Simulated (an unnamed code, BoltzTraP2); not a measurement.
**Strain and the band edges of Sr2TeO (invented, alpha-NaFeO2 type)**

What does a small strain do to the gap and valleys of Sr2TeO (invented, alpha-NaFeO2 type)? The cell was relaxed beforehand at this level; its volume lies 5.5 % under that of the starting entry.

Program: the unnamed code. Level of theory: DFT PBEsol, scalar-relativistic, plane waves, PAW. Results are calculated unless marked as measured.

### Step 1. Set-up

Symmetry: R-3m, No. 166, trigonal system. Conventional cell: a = 4.075 Å, b = 4.075 Å, c = 20.973 Å, α = 90.00°, β = 90.00°, γ = 120.00°. O has 6 Sr at 2.72 Å nearest. Nearest to Te lie 6 Sr at 3.17 Å. Sr has 3 O at 2.72 Å and 3 Te at 3.17 Å nearest. Farther neighbours and most contacts between anions are not listed.

### Step 2. Tight relaxation

The runs that follow take small differences, which need a base closer to rest than an ordinary relaxation gives.

File input.yaml:

```yaml
crystal:
  lattice:
    - [2.0377119511, 1.1764735435, 6.99087585]
    - [-2.0377119511, 1.1764735435, 6.99087585]
    - [0.0, -2.352947087, 6.99087585]
  atoms:
    - { symbol: O, position: [1.0, 0.0, 0.0] }
    - { symbol: Te, position: [0.5, 0.5, 0.5] }
    - { symbol: Sr, position: [0.268271755, 0.268271755, 0.268271755] }
    - { symbol: Sr, position: [0.731728245, 0.731728245, 0.731728245] }
kpoints:
  mp_grid: { grid: [9, 9, 9] }
hamiltonian:
  xc: pbesol
scf:
  occupations: { method: fixed }
output:
  forces: true
  stress: true
  eigenvalues: true
relax:
  adjacent_minimum: "off"
  f_tol: 0.001
  max_steps: 60
  cell: { stress_tol: 0.01 }
```

Command:

```sh
> dft run input.yaml --threads 2 --pin off --max-ram 5120MiB --backend cpu --events-out ev --progress --plain --runs-dir out
```

Numbers of over 12 decimals in the logs are rounded to 6 here.

What it wrote:

```text
[...]
cell:  # Å, volume = 100.5477 Å³
    - [2.037417, 1.176303, 6.992330]
    - [-2.037417, 1.176303, 6.992330]
    - [0, -2.352606, 6.992330]
  atoms:
    - { symbol: O, position: [1.000000, -5.551115123125783e-17, 5.551115123125783e-17] }
    - { symbol: Te, position: [0.5, 0.5, 0.500000] }
    - { symbol: Sr, position: [0.268269, 0.268269, 0.268269] }
    - { symbol: Sr, position: [0.731731, 0.731731, 0.731731] }
[key lines of the parts left out:]
SCF converged after 6 iterations
Free energy (F): -14452.280229 eV
Fermi energy:    9.031258 eV
P = ⅓ Tr σ = -0.0007 GPa (-0.007 kbar)
```

Run time: 22 s. Hardware: 2 threads of Intel Xeon Platinum 8488C (Sapphire Rapids), shared host; peak memory 0.57 GiB; 42 s of CPU time.

Little changed from the start: no atom moved by 0.005 Å and no cell edge by 0.1 %.

Numbers from this step:

| Item | Value |
| --- | --- |
| free energy | -14452.2802 eV |
| pressure | -6.82e-4 GPa |
| energy per atom | -3613.0701 eV |
| volume per atom | 25.14 Å³ |
| VBM k | 0, 0, 0 |
| CBM k | 0.1111, -0.4444, -0.4444 |
| gap on the ground-state mesh | 0.8768 eV |
| direct gap on the ground-state mesh | 1.035 eV |

### Step 3. Curvature at the band edges

Central differences along 13 directions give the curvature at each extremum. Two step lengths are used, which the caption names.

File input.yaml:

```yaml
crystal:
  lattice:
    - [2.0374168227, 1.176303151, 6.9923302999]
    - [-2.0374168227, 1.176303151, 6.9923302999]
    - [0.0, -2.3526063021, 6.9923302999]
  atoms:
    - { symbol: O, position: [1.0, 0.0, 0.0] }
    - { symbol: Te, position: [0.5, 0.5, 0.5] }
    - { symbol: Sr, position: [0.2682691391, 0.2682691391, 0.2682691391] }
    - { symbol: Sr, position: [0.7317308609, 0.7317308609, 0.7317308609] }
kpoints:
  mp_grid: { grid: [9, 9, 9] }
hamiltonian:
  xc: pbesol
scf:
  occupations: { method: gaussian, width: 0.01 }
  n_extra_bands: 10
output:
  eigenvalues: true
  eigenstates:
    kpoints:
      - [0.0, -0.5, -0.5]
      - [0.00259412, -0.50259412, -0.5]
      - [0.001497716, -0.498502284, -0.502995431]
      - [0.008902911, -0.491097089, -0.491097089]
      - [0.002893365, -0.500775275, -0.50211809]
      - [0.000775275, -0.502893365, -0.49788191]
      - [0.008129629, -0.495539011, -0.493704691]
      - [-0.004460989, -0.508129629, -0.506295309]
      [... 151 more points cut here ...]
checkpoint:
  read: start.run
  write: ck
  compress: false
  write_wavefunctions: false
  write_every: 100000
```

What it wrote:

```text
Warning: checkpoint.read: basis.xc_grid differs: saved 2, current 1 (points along each axis for each point of the dense box; where the key is left out runs that use forces, runs that use the stress, dielectric runs by a finite field, finite-displacement phonons, runs of phonons.displacement_patterns under a GGA or a meta-GGA, phonons by method: dfpt, dielectric runs by the response, runs on support functions, runs on [...]
[...]
--- Band table (eV; the first three rows and the last of 85) ---
  k-point 0: bands = [... 17 lower, 5.9887, 7.3896, 9.0313, 9.0313, 10.0662, 12.0768, 12.0768, 12.4418, ... 6 higher]
  k-point 1: bands = [... 17 lower, 6.0114, 7.2784, 8.3463, 8.8742, 10.3732, 11.7092, 12.3836, 12.7009, ... 6 higher]
  k-point 2: bands = [... 17 lower, 6.0632, 7.0285, 7.3197, 8.5585, 10.8938, 11.2933, 12.6217, 12.8302, ... 6 higher]
  k-point 84: bands = [... 17 lower, 6.0446, 6.4624, 8.3114, 8.7595, 11.0133, 11.9072, 12.4389, 12.5826, ... 6 higher]
[key lines of the parts left out:]
SCF converged after 7 iterations
Free energy (F): -14452.280239 eV
Fermi energy:    9.469609 eV
```

The job ended after 10 s (2 threads; peak memory 0.56 GiB).

This step gave:

* gap: 0.8402 eV
* least direct gap at the extrema: 1.035 eV

Principal masses from central differences at 0.008 and 0.03 1/Å; none where several bands meet, where no mass tensor could be fitted or where the gap at the point is too small for a parabola. Band extrema:

| band | point | k1 | k2 | k3 | valleys in the zone | degeneracy | E - E_VBM (eV) | direct gap there (eV) | m1 (m_e) | m2 (m_e) | m3 (m_e) | DOS mass of one valley (m_e) | conductivity mass (m_e) | non-parabolicity (1/eV) |
| --- | --- | --- | --- | --- | --- | --- | --- | --- | --- | --- | --- | --- | --- | --- |
| conduction | F | 0 | -0.5 | -0.5 | 3 | 1 | 0.8402 | 1.714 | 0.231 | 0.387 | 1.48 | 0.51 | 0.395 | - |
| conduction | Γ | 0 | 0 | 0 | 1 | 1 | 1.035 | 1.035 | 0.218 | 0.36 | 0.36 | 0.305 | 0.296 | - |
| valence | Γ | 0 | 0 | 0 | 1 | 2 | 0 | 1.035 | - | - | - | - | - | - |

The refined gap is 0.840 eV, 37 meV under the value on the ground-state mesh, which misses an extremum. Spin–orbit coupling is left out, and with these heavy atoms it can move the edges and change the masses.

### Step 4. Strained cell: uniform, +0.5 %

Uniform scaling of the cell gives the volume potentials and the stiffness against it.

The cell differs from the one that the last finished run ended in (a 7.377 → 7.414 Å, b 7.377 → 7.414 Å, c 7.377 → 7.414 Å).

File input.yaml:

```yaml
crystal:
  lattice:
    - [2.0476039068, 1.1821846668, 7.0272919514]
    - [-2.0476039068, 1.1821846668, 7.0272919514]
    - [0.0, -2.3643693336, 7.0272919514]
  atoms:
    - { symbol: O, position: [1.0, 0.0, 0.0] }
    - { symbol: Te, position: [0.5, 0.5, 0.5] }
    - { symbol: Sr, position: [0.2682691391, 0.2682691391, 0.2682691391] }
    - { symbol: Sr, position: [0.7317308609, 0.7317308609, 0.7317308609] }
kpoints:
  mp_grid: { grid: [6, 6, 6] }
hamiltonian:
  xc: pbesol
scf:
  occupations: { method: gaussian, width: 0.01 }
  n_extra_bands: 8
output:
  forces: true
  stress: true
  eigenvalues: true
  eigenstates:
    kpoints:
      - [0.0, 0.5, 0.5]
      - [0.5, 0.0, 0.5]
      - [0.5, 0.5, 0.0]
      - [0.0, 0.0, 0.0]
      - [0.0, 0.0, 0.0]
  write_potential: true
  volumetric_format: npy
relax:
  adjacent_minimum: "off"
  f_tol: 0.002
  max_steps: 30
```

What it wrote:

```text
[...]
--- Relaxed structure (4 steps of the walk, 3 accepted, 0 SCFs on fresh bases) ---
  F+E_penalty+E_count = -14452.27272924 eV   max|allowed force component| = 1.396e-4 eV/Å
  atoms:
    - { symbol: O, position: [1.0, -5.551115123125783e-17, 0.0] }
    - { symbol: Te, position: [0.5, 0.5, 0.5] }
    - { symbol: Sr, position: [0.268074, 0.268074, 0.268074] }
    - { symbol: Sr, position: [0.731926, 0.731926, 0.731926] }
[key lines of the parts left out:]
SCF converged after 6 iterations
Free energy (F): -14452.272729 eV
Fermi energy:    9.276305 eV
P = ⅓ Tr σ = -0.7313 GPa (-7.313 kbar)
```

Wall time 7 s (2 threads); peak memory 0.49 GiB; 13 s of CPU time.

No atom moved by 0.005 Å in the relaxation.

From the run's Fermi level; bands 1 to 21 are filled. Levels at the listed points:

```csv
k1,k2,k3,band 19 (eV),band 20 (eV),band 21 (eV),band 22 (eV),band 23 (eV),band 24 (eV)
0,0.5,0.5,-3.008,-2.343,-1.301,0.4447,3.051,3.405
0.5,0,0.5,-3.008,-2.343,-1.301,0.4447,3.051,3.405
0.5,0.5,0,-3.008,-2.343,-1.301,0.4447,3.051,3.405
0,0,0,-2.051,-0.4447,-0.4447,0.5617,2.626,2.626
0,0,0,-2.051,-0.4447,-0.4447,0.5617,2.626,2.626
```

The pressure is -0.73 GPa.

### Step 5. Strained cell: uniform, -0.5 %

The opposite sign, so that central differences cancel the even orders.

The cell differs from the one that the last finished run ended in (a 7.414 → 7.341 Å, b 7.414 → 7.341 Å, c 7.414 → 7.341 Å).

input.yaml: that of step 4 with these lines changed.

```diff
@@ -2,5 +2,5 @@
   lattice:
-    - [2.0476039068, 1.1821846668, 7.0272919514]
-    - [-2.0476039068, 1.1821846668, 7.0272919514]
-    - [0.0, -2.3643693336, 7.0272919514]
+    - [2.0272297386, 1.1704216353, 6.9573686484]
+    - [-2.0272297386, 1.1704216353, 6.9573686484]
+    - [0.0, -2.3408432706, 6.9573686484]
   atoms:
```

What it wrote:

```text
[...]
Crystal: 4 atoms, lattice volume = 99.047 Å³
Basis set: ecut = 420 eV, 1955 PW (Γ), FFT grids on a1−a2, a2, −a2+a3, exchange–correlation on 60×100×60 points (8 copies of the dense FFT grid, shifted against one another)
Bands: 29, of which v1, the nominal top of the filled ones, is band 21 counted from 1 (20 counted from 0)
Symmetry: 12 space group operations
[...]
--- Relaxed structure (3 steps of the walk, 2 accepted, 0 SCFs on fresh bases) ---
  F+E_penalty+E_count = -14452.27213545 eV   max|allowed force component| = 6.936e-5 eV/Å
  atoms:
    - { symbol: O, position: [1.0, 5.551115123125783e-17, 0.0] }
    - { symbol: Te, position: [0.5, 0.5, 0.500000] }
    - { symbol: Sr, position: [0.268419, 0.268419, 0.268419] }
    - { symbol: Sr, position: [0.731581, 0.731581, 0.731581] }
[key lines of the parts left out:]
SCF converged after 6 iterations
Free energy (F): -14452.272135 eV
Fermi energy:    9.631864 eV
P = ⅓ Tr σ = 0.8445 GPa (8.445 kbar)
```

Run time: 5.6 s. Hardware: 2 threads; peak memory 0.49 GiB.

No atom moved by 0.005 Å in the relaxation.

From the run's Fermi level; bands 1 to 21 are filled. Levels at the listed points:

| k1 | k2 | k3 | band 19 (eV) | band 20 (eV) | band 21 (eV) | band 22 (eV) | band 23 (eV) | band 24 (eV) |
| --- | --- | --- | --- | --- | --- | --- | --- | --- |
| 0 | 0.5 | 0.5 | -3.089 | -2.358 | -1.284 | 0.3927 | 3.142 | 3.481 |
| 0.5 | 0 | 0.5 | -3.089 | -2.358 | -1.284 | 0.3927 | 3.142 | 3.481 |
| 0.5 | 0.5 | 0 | -3.089 | -2.358 | -1.284 | 0.3927 | 3.142 | 3.481 |
| 0 | 0 | 0 | -2.071 | -0.3926 | -0.3926 | 0.6676 | 2.623 | 2.623 |
| 0 | 0 | 0 | -2.071 | -0.3926 | -0.3926 | 0.6676 | 2.623 | 2.623 |

The pressure is 0.84 GPa.

### Step 6. Strained cell: along x, +0.5 %

A stretch along x gives the potentials and stresses for that axis.

input.yaml: that of step 5 with these lines changed.

```diff
@@ -2,5 +2,5 @@
   lattice:
-    - [2.0272297386, 1.1704216353, 6.9573686484]
-    - [-2.0272297386, 1.1704216353, 6.9573686484]
-    - [0.0, -2.3408432706, 6.9573686484]
+    - [2.0476039068, 1.176303151, 6.9923302999]
+    - [-2.0476039068, 1.176303151, 6.9923302999]
+    - [0.0, -2.3526063021, 6.9923302999]
   atoms:
```

What it wrote:

```text
[...]
Crystal: 4 atoms, lattice volume = 101.050 Å³
Basis set: ecut = 420 eV, 1967 PW (Γ), FFT grids on a1−a2, a2, −a2+a3, exchange–correlation on 60×100×60 points (8 copies of the dense FFT grid, shifted against one another)
Bands: 29, of which v1, the nominal top of the filled ones, is band 21 counted from 1 (20 counted from 0)
Symmetry: 4 space group operations
[...]
--- Relaxed structure (3 steps of the walk, 3 accepted, 0 SCFs on fresh bases) ---
  F+E_penalty+E_count = -14452.27566520 eV   max|allowed force component| = 1.466e-3 eV/Å
  atoms:
    - { symbol: O, position: [1.0, 0.0, -5.551115123125783e-17] }
    - { symbol: Te, position: [0.500000, 0.500000, 0.5] }
    - { symbol: Sr, position: [0.267051, 0.267051, 0.270497] }
    - { symbol: Sr, position: [0.732949, 0.732949, 0.729503] }
[key lines of the parts left out:]
SCF converged after 6 iterations
Free energy (F): -14452.275665 eV
Fermi energy:    9.389918 eV
P = ⅓ Tr σ = -0.2241 GPa (-2.241 kbar)
```

Run time: 12 s. Hardware: 2 threads; peak memory 0.54 GiB.

Step by step:

```csv
step,energy less that of the first step (eV),largest force component (eV/Å)
1,0.0000,0.0211
2,0.0000,0.0391
3,-0.0002,0.0015
```

Forces are held to the 4 operations that the run works with; a distortion that breaks them can't arise in this run.

The relaxed structure:

```
O Te Sr
1.0
     2.04760    1.17630    6.99233
    -2.04760    1.17630    6.99233
     0.00000   -2.35261    6.99233
O Te Sr
1 1 2
Direct
  0.00000 0.00000 0.00000
  0.50000 0.50000 0.50000
  0.26705 0.26705 0.27050
  0.73295 0.73295 0.72950
```

From the run's Fermi level; bands 1 to 21 are filled. Levels at the listed points:

```
 k1   k2   k3  band 19 (eV)  band 20 (eV)  band 21 (eV)  band 22 (eV)  band 23 (eV)  band 24 (eV)
  0  0.5  0.5        -3.021        -2.346        -1.289        0.4363         3.089         3.434
0.5    0  0.5        -3.021        -2.346        -1.289        0.4363         3.089         3.434
0.5  0.5    0        -3.026        -2.339        -1.333        0.4205         3.089         3.453
  0    0    0        -2.047       -0.4563       -0.4205        0.6085         2.603         2.637
  0    0    0        -2.047       -0.4563       -0.4205        0.6085         2.603         2.637
```

### Step 7. Strained cell: along x, -0.5 %

The same strain reversed: the difference of the two runs gives the linear term.

The cell differs from the one that the last finished run ended in (γ 32.2 → 31.9°; other edges change by under 0.2 %).

input.yaml: that of step 6 with these lines changed.

```diff
@@ -2,4 +2,4 @@
   lattice:
-    - [2.0476039068, 1.176303151, 6.9923302999]
-    - [-2.0476039068, 1.176303151, 6.9923302999]
+    - [2.0272297386, 1.176303151, 6.9923302999]
+    - [-2.0272297386, 1.176303151, 6.9923302999]
     - [0.0, -2.3526063021, 6.9923302999]
```

What it wrote:

```text
[...]
Crystal: 4 atoms, lattice volume = 100.045 Å³
Basis set: ecut = 420 eV, 1967 PW (Γ), FFT grids on a1−a2, a2, −a2+a3, exchange–correlation on 60×100×60 points (8 copies of the dense FFT grid, shifted against one another)
Bands: 29, of which v1, the nominal top of the filled ones, is band 21 counted from 1 (20 counted from 0)
Symmetry: 4 space group operations
[...]
--- Relaxed structure (4 steps of the walk, 3 accepted, 0 SCFs on fresh bases) ---
  F+E_penalty+E_count = -14452.27534958 eV   max|allowed force component| = 9.752e-4 eV/Å
  atoms:
    - { symbol: O, position: [1.0, 5.551115123125783e-17, -5.551115123125783e-17] }
    - { symbol: Te, position: [0.5, 0.5, 0.5] }
    - { symbol: Sr, position: [0.269477, 0.269477, 0.265910] }
    - { symbol: Sr, position: [0.730523, 0.730523, 0.734090] }
[key lines of the parts left out:]
SCF converged after 6 iterations
Free energy (F): -14452.275350 eV
Fermi energy:    9.525789 eV
P = ⅓ Tr σ = 0.2929 GPa (2.929 kbar)
```

Run time: 15 s. Hardware: 2 threads; peak memory 0.54 GiB; 30 s of CPU time.

The steps of the relaxation:

| step | energy less that of the first step (eV) | largest force component (eV/Å) |
| --- | --- | --- |
| 1 | 0.0000 | 0.0210 |
| 2 | -0.0002 | 0.0105 |
| 3 | -0.0002 | 0.0139 |
| 4 | -0.0002 | 0.0010 |

Relaxation step 3 was tried and not accepted.

The run keeps the 4 symmetry operations that it works with, so distortions that break them were not tested.

The relaxed structure:

```cif
data_structure
_symmetry_space_group_name_H-M 'P 1'
_symmetry_Int_Tables_number 1
_cell_length_a 7.3747
_cell_length_b 7.3747
_cell_length_c 7.3775
_cell_angle_alpha 32.028
_cell_angle_beta 32.028
_cell_angle_gamma 31.911
_cell_volume 100.05
loop_
_atom_site_label
_atom_site_type_symbol
_atom_site_fract_x
_atom_site_fract_y
_atom_site_fract_z
_atom_site_occupancy
O1 O 0.00000 0.00000 0.00000 1
Te2 Te 0.50000 0.50000 0.50000 1
Sr3 Sr 0.26948 0.26948 0.26591 1
Sr4 Sr 0.73052 0.73052 0.73409 1
```

From the run's Fermi level; bands 1 to 21 are filled. Levels at the listed points:

| k1 | k2 | k3 | band 19 (eV) | band 20 (eV) | band 21 (eV) | band 22 (eV) | band 23 (eV) | band 24 (eV) |
| --- | --- | --- | --- | --- | --- | --- | --- | --- |
| 0 | 0.5 | 0.5 | -3.086 | -2.365 | -1.308 | 0.3914 | 3.094 | 3.441 |
| 0.5 | 0 | 0.5 | -3.086 | -2.365 | -1.308 | 0.3914 | 3.094 | 3.441 |
| 0.5 | 0.5 | 0 | -3.082 | -2.372 | -1.262 | 0.4076 | 3.095 | 3.422 |
| 0 | 0 | 0 | -2.086 | -0.4284 | -0.3913 | 0.6088 | 2.602 | 2.638 |
| 0 | 0 | 0 | -2.086 | -0.4284 | -0.3913 | 0.6088 | 2.602 | 2.638 |

From the first step to the last the energy fell by 0.000 eV, and the largest move was 0.008 Å (Sr4 and 1 other atom alike).

### Step 8. Strained cell: along z, +0.5 %

A stretch along z gives the potentials and stresses for that axis.

The cell differs from the one that the last finished run ended in (a 7.375 → 7.411 Å, b 7.375 → 7.411 Å, c 7.377 → 7.411 Å).

input.yaml: that of step 7 with these lines changed.

```diff
@@ -2,5 +2,5 @@
   lattice:
-    - [2.0272297386, 1.176303151, 6.9923302999]
-    - [-2.0272297386, 1.176303151, 6.9923302999]
-    - [0.0, -2.3526063021, 6.9923302999]
+    - [2.0374168227, 1.176303151, 7.0272919514]
+    - [-2.0374168227, 1.176303151, 7.0272919514]
+    - [0.0, -2.3526063021, 7.0272919514]
   atoms:
```

What it wrote:

```text
[...]
Crystal: 4 atoms, lattice volume = 101.050 Å³
Basis set: ecut = 420 eV, 1967 PW (Γ), FFT grids on a1−a2, a2, −a2+a3, exchange–correlation on 60×100×60 points (8 copies of the dense FFT grid, shifted against one another)
Bands: 29, of which v1, the nominal top of the filled ones, is band 21 counted from 1 (20 counted from 0)
Symmetry: 12 space group operations
[...]
--- Relaxed structure (3 steps of the walk, 2 accepted, 0 SCFs on fresh bases) ---
  F+E_penalty+E_count = -14452.27531345 eV   max|allowed force component| = 1.122e-4 eV/Å
  atoms:
    - { symbol: O, position: [1.0, -5.551115123125783e-17, 5.551115123125783e-17] }
    - { symbol: Te, position: [0.5, 0.5, 0.5] }
    - { symbol: Sr, position: [0.268153, 0.268153, 0.268153] }
    - { symbol: Sr, position: [0.731847, 0.731847, 0.731847] }
[key lines of the parts left out:]
SCF converged after 6 iterations
Free energy (F): -14452.275313 eV
Fermi energy:    9.407502 eV
P = ⅓ Tr σ = -0.2368 GPa (-2.368 kbar)
```

The job ended after 6.7 s (2 threads; peak memory 0.49 GiB; 13 s of CPU time).

From the run's Fermi level; bands 1 to 21 are filled. Levels at the listed points:

```csv
k1,k2,k3,band 19 (eV),band 20 (eV),band 21 (eV),band 22 (eV),band 23 (eV),band 24 (eV)
0,0.5,0.5,-3.066,-2.364,-1.288,0.414,3.06,3.402
0.5,0,0.5,-3.066,-2.364,-1.288,0.414,3.06,3.402
0.5,0.5,0,-3.066,-2.364,-1.288,0.414,3.06,3.402
0,0,0,-2.086,-0.4139,-0.4139,0.5653,2.63,2.63
0,0,0,-2.086,-0.4139,-0.4139,0.5653,2.63,2.63
```

[end of part 1 of 2]

[Launcher and loader lines and one remark on files are left out of these logs.]

[Logs are printed without paths, hosts, clocks, repeated set-up lines and the standing remarks that a program may print on its own settings, such as how far it seeks lower states.]

[Hosts, paths, dates, database ids (printed as entryN), source tags and the programs' standing remarks are cut or masked in the printed files.]
